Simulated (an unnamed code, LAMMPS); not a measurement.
## Finding the fault: rapidly quenched Fe37Si35Mg27 (at. %) (62 atoms)

Program: the unnamed code. The cell: 23 Fe, 22 Si and 17 Mg.

input.yaml reads:

```yaml
crystal:
  lattice:
    - [10.70405, 0.0, 0.0]
    - [0.0, 10.70405, 0.0]
    - [0.0, 0.0, 10.70405]
  atoms:
    - { symbol: Fe, position: [0.90896, 0.25853, 0.83748], spin: 2.2 }
    - { symbol: Fe, position: [0.12565, 0.21054, 0.9337], spin: 2.2 }
    - { symbol: Fe, position: [0.9404, 0.90851, 0.75226], spin: 2.2 }
    - { symbol: Fe, position: [0.73819, 0.1527, 0.09207], spin: 2.2 }
    - { symbol: Fe, position: [0.78284, 0.83283, 0.94628], spin: 2.2 }
    - { symbol: Fe, position: [0.29796, 0.0272, 0.14097], spin: 2.2 }
    - { symbol: Fe, position: [0.82015, 0.05903, 0.90041], spin: 2.2 }
    - { symbol: Fe, position: [0.82906, 0.11107, 0.6778], spin: 2.2 }
    - { symbol: Fe, position: [0.60838, 0.85234, 0.14769], spin: 2.2 }
    - { symbol: Fe, position: [0.95995, 0.09803, 0.21645], spin: 2.2 }
    - { symbol: Fe, position: [0.46161, 0.68932, 0.16552], spin: 2.2 }
    - { symbol: Fe, position: [0.25598, 0.77921, 0.2545], spin: 2.2 }
    - { symbol: Fe, position: [0.95958, 0.80239, 0.09884], spin: 2.2 }
    - { symbol: Fe, position: [0.15136, 0.89458, 0.81632], spin: 2.2 }
    - { symbol: Fe, position: [0.02091, 0.00207, 0.994], spin: 2.2 }
    - { symbol: Fe, position: [0.62092, 0.99323, 0.96013], spin: 2.2 }
    - { symbol: Fe, position: [0.18801, 0.85313, 0.03962], spin: 2.2 }
    - { symbol: Fe, position: [0.44392, 0.13264, 0.97767], spin: 2.2 }
    [... 38 atom lines left out ...]
    - { symbol: Mg, position: [0.45242, 0.3749, 0.08636] }
    - { symbol: Mg, position: [0.78941, 0.20948, 0.38487] }
    - { symbol: Mg, position: [0.02979, 0.80106, 0.5303] }
    - { symbol: Mg, position: [0.97662, 0.33625, 0.5489] }
    - { symbol: Mg, position: [0.6933, 0.44368, 0.24389] }
    - { symbol: Mg, position: [0.17104, 0.41069, 0.76662] }
magnetization:
  spin_polarized: true
kpoints:
  mp_grid: { grid: [1, 1, 1] }
hamiltonian:
  xc: pbe
scf:
  occupations: { method: fermi_dirac, width: 0.05 }
  eigensolver: { kind: { support_functions: { accuracy: low } } }
  max_iter: 60
  mixing: { beta: 1.0, preconditioner: none, ndim: 1 }
output:
  forces: true
```

The run is started by

```
> dft run input.yaml --threads 8 --pin off --max-ram 15872MiB --backend cpu --events-out ev --progress --plain --runs-dir out
```

Numbers of over 12 decimals in the logs are rounded to 6 here.

The log of the run:

```text
Warning: scf.eigensolver.kind.support_functions: disabling space-group detection — the functions' gradient is summed over unrotated k-points, so no spatial operation reduces the k-mesh or symmetrises the density; time reversal is kept, so that k and −k are solved as one point where they differ and the mesh holds both, and exact exchange and, on two spinor components, a DFT+U term hold to it where the run has them: [...]
Warning: no check for spin states of lower energy is made in this run (scf.lower_state_search: light). The run can end over another state (by tenths of an eV in cells tried, by over 1 eV under hybrids) or in an unstable one: set starting moments, hold other totals of two channels (2 μB apart; [...]
settings of this run that can trade accuracy for cost: scf.eigensolver.kind.support_functions; scf.eigensolver.kind.support_functions.accuracy: low [...]
Engine: dft, aarch64-unknown-linux-gnu
Pseudopotentials: kind: paw
Pseudopotential: Fe, paw, valence charge 16, recommended cutoff 420 eV (normal), Fe.paw
Pseudopotential: Si, paw, valence charge 4, recommended cutoff 420 eV (normal), Si.paw
Pseudopotential: Mg, paw, valence charge 10, recommended cutoff 420 eV (normal), Mg.paw
Functional definition: PBE
  parameter kappa = 0.804
  parameter beta = 0.066725
  exchange = pbe_x(kappa = kappa, mu = beta*pi^2/3)
  correlation = pbe_c(beta = beta)
Crystal: 62 atoms, lattice volume = 1226.435 Å³
Basis set: ecut = 420 eV, 23847 PW (Γ), exchange–correlation on 144×144×144 points (8 copies of the dense FFT grid, shifted against one another)
Bands: 406, of which v1, the nominal top of the filled ones, is band 313 counted from 1 (312 counted from 0)
Symmetry: 1 space group operations
k-points: 1
Non-local potential: Fe, projectors of the file, l = 0: 3, l = 1: 2, l = 2: 3, l = 3: 1
Non-local potential: Si, projectors of the file, l = 0: 2, l = 1: 2, l = 2: 2
Non-local potential: Mg, projectors of the file, l = 0: 3, l = 1: 2, l = 2: 1
PAW form: soft (Blöchl's): semilocal exchange-correlation on the pseudo side does not see the compensation charge
PAW one-centre angular grid: Fe, 590 points (default); XC on 64 Gauss nodes
PAW one-centre angular grid: Si, 110 points (default); XC on 64 Gauss nodes
PAW one-centre angular grid: Mg, 110 points (default); XC on 64 Gauss nodes
Initial density: superposition of atomic densities (chi_scale 0.1, normalization cell, long waves kept (reshape's long-wave potential 0.89 eV rms))
Starting moments: Σ|m| = 50.6 μB on 23 of 62 sites
Other spin states: not tried
Initial wavefunctions: pseudopotential atomic-orbital guess
Functional: x = pbe(κ = 0.804, μ = 0.219515), c = pbe(β = 0.066725)
SCF iter   1: F=—  HF=-149707.250304 eV  |F-HF|=—  |Δ(HF+E_count)|=         —  Δρ=7.35e-2 (↑3.06e-2 ↓7.35e-2)  dr2=2.09e2  dr2_m=1.13e1  M=37.989 μB ∫|m|=41.387 μB  β_m=1.00  ethr=1.00e-1
[...]
Mixer restart at iter 2: flushing history
SCF iter   3: F=—  HF=-187562.227274 eV  |F-HF|=—  |Δ(HF+E_count)|=    3.61e4  Δρ=9.31e-1 (↑9.31e-1 ↓9.30e-1)  dr2=1.02e5  dr2_m=2.93e0  M=-2.026 μB ∫|m|=7.617 μB  β_m=1.00  ethr=3.33e-2  κ⁻¹=1.0e0(r=1)
SCF iter   4: F=—  HF=-155479.717195 eV  |F-HF|=—  |Δ(HF+E_count)|=    3.21e4  Δρ=4.67e-1 (↑4.67e-1 ↓4.67e-1)  dr2=2.15e4  dr2_m=7.82e-1  M=-1.500 μB ∫|m|=6.276 μB  β_m=1.00  ethr=3.33e-2  κ⁻¹=1.0e0(r=1)
SCF iter   5: F=—  HF=-205279.014932 eV  |F-HF|=—  |Δ(HF+E_count)|=    4.98e4  Δρ=1.13e0 (↑1.13e0 ↓1.13e0)  dr2=1.49e5  dr2_m=1.59e0  M=-3.241 μB ∫|m|=13.515 μB  β_m=1.00  ethr=3.33e-2  κ⁻¹=1.0e0(r=1)
SCF iter   6: F=—  HF=-157745.025914 eV  |F-HF|=—  |Δ(HF+E_count)|=    4.75e4  Δρ=5.31e-1 (↑5.31e-1 ↓5.29e-1)  dr2=4.26e4  dr2_m=8.11e-1  M=1.870 μB ∫|m|=8.287 μB  β_m=1.00  ethr=3.33e-2  κ⁻¹=1.0e0(r=1)
SCF iter   7: F=—  HF=-225933.522762 eV  |F-HF|=—  |Δ(HF+E_count)|=    6.82e4  Δρ=1.06e0 (↑1.06e0 ↓1.06e0)  dr2=1.63e5  dr2_m=1.99e0  M=-1.556 μB ∫|m|=13.429 μB  β_m=1.00  ethr=3.33e-2  κ⁻¹=1.0e0(r=1)
SCF iter   8: F=—  HF=-159325.135510 eV  |F-HF|=—  |Δ(HF+E_count)|=    6.66e4  Δρ=5.39e-1 (↑5.39e-1 ↓5.38e-1)  dr2=4.03e4  dr2_m=1.56e0  M=0.082 μB ∫|m|=9.489 μB  β_m=1.00  ethr=3.33e-2  κ⁻¹=1.0e0(r=1)
SCF iter   9: F=—  HF=-248612.786014 eV  |F-HF|=—  |Δ(HF+E_count)|=         —  Δρ=1.20e0 (↑1.20e0 ↓1.20e0)  dr2=2.11e5  dr2_m=1.52e0  M=-0.000 μB ∫|m|=0.145 μB  β_m=1.00  ethr=3.33e-2  κ⁻¹=1.0e0(r=1)
[...]
spin-set hold was let go at iteration 30 (at or past its limit, not by a criterion on the site moments or on the charge that they waited for): the magnetisation degrees of freedom join the quasi-Newton model from the next iteration; the mixer history was flushed
[...]
SCF iter  51: F=—  HF=-195561.276494 eV  |F-HF|=—  |Δ(HF+E_count)|=    1.66e5  Δρ=8.93e-1 (↑8.93e-1 ↓8.84e-1)  dr2=1.44e5  dr2_m=5.28e0  M=10.809 μB ∫|m|=19.286 μB  β_m=1.00  ethr=3.33e-2  κ⁻¹=1.0e0(r=1)
SCF iter  52: F=—  HF=-352251.044906 eV  |F-HF|=—  |Δ(HF+E_count)|=    1.57e5  Δρ=1.45e0 (↑1.43e0 ↓1.45e0)  dr2=3.50e5  dr2_m=1.53e1  M=-14.607 μB ∫|m|=26.209 μB  β_m=1.20  ethr=3.33e-2  κ⁻¹=1.0e0(r=1)
[...]
SCF iter  57: F=—  HF=-166421.198541 eV  |F-HF|=—  |Δ(HF+E_count)|=    1.49e5  Δρ=6.69e-1 (↑6.68e-1 ↓6.69e-1)  dr2=6.86e4  dr2_m=7.28e0  M=7.665 μB ∫|m|=22.451 μB  β_m=1.00  ethr=3.33e-2  κ⁻¹=1.0e0(r=1)
SCF iter  58: F=—  HF=-302803.910637 eV  |F-HF|=—  |Δ(HF+E_count)|=    1.36e5  Δρ=1.33e0 (↑1.32e0 ↓1.33e0)  dr2=2.97e5  dr2_m=1.37e1  M=-8.405 μB ∫|m|=22.157 μB  β_m=1.00  ethr=3.33e-2  κ⁻¹=1.0e0(r=1)
SCF iter  59: F=—  HF=-165879.454611 eV  |F-HF|=—  |Δ(HF+E_count)|=    1.37e5  Δρ=7.04e-1 (↑7.04e-1 ↓6.87e-1)  dr2=5.58e4  dr2_m=5.11e0  M=1.190 μB ∫|m|=13.862 μB  β_m=1.20  ethr=3.33e-2  κ⁻¹=1.0e0(r=1)
SCF iter  60: F=—  HF=-268207.488719 eV  |F-HF|=—  |Δ(HF+E_count)|=    1.02e5  Δρ=1.32e0 (↑1.32e0 ↓1.30e0)  dr2=2.28e5  dr2_m=8.19e0  M=7.494 μB ∫|m|=21.623 μB  β_m=1.20  ethr=3.33e-2  κ⁻¹=1.0e0(r=1)
Error: did not converge after 60 iterations: dr2 = 2.28e5 (threshold 1.24e-5), under the density mixer `broyden`, which `scf.mixing.algorithm: auto` chose by the deck's other keys (type `scf.mixing.algorithm: broyden` to keep it); the orbitals of its last iteration put 3.95e0 electrons in one spin orbital (not within the limit of 2 on a converged state, `one_centre_occupation`), on the Fe atom at site 17 (counted from 0), in its partial waves of l = 1; [...]
```

The job ended after 4.7 min (8 threads of Arm Neoverse V2, shared host; peak memory 2.9 GiB).

Q: Name the fault and the fix.

Mixing far too strong: scf.mixing.beta = 1.0, scf.mixing.ndim = 1 and scf.mixing.preconditioner = "none".

The fix is to take out the scf.mixing keys.

The run ended unconverged.

[Logs are printed without paths, hosts, clocks, repeated set-up lines and the standing remarks that a program may print on its own settings, such as how far it seeks lower states.]

[Hosts, paths, dates, database ids (printed as entryN), source tags and the programs' standing remarks are cut or masked in the printed files.]
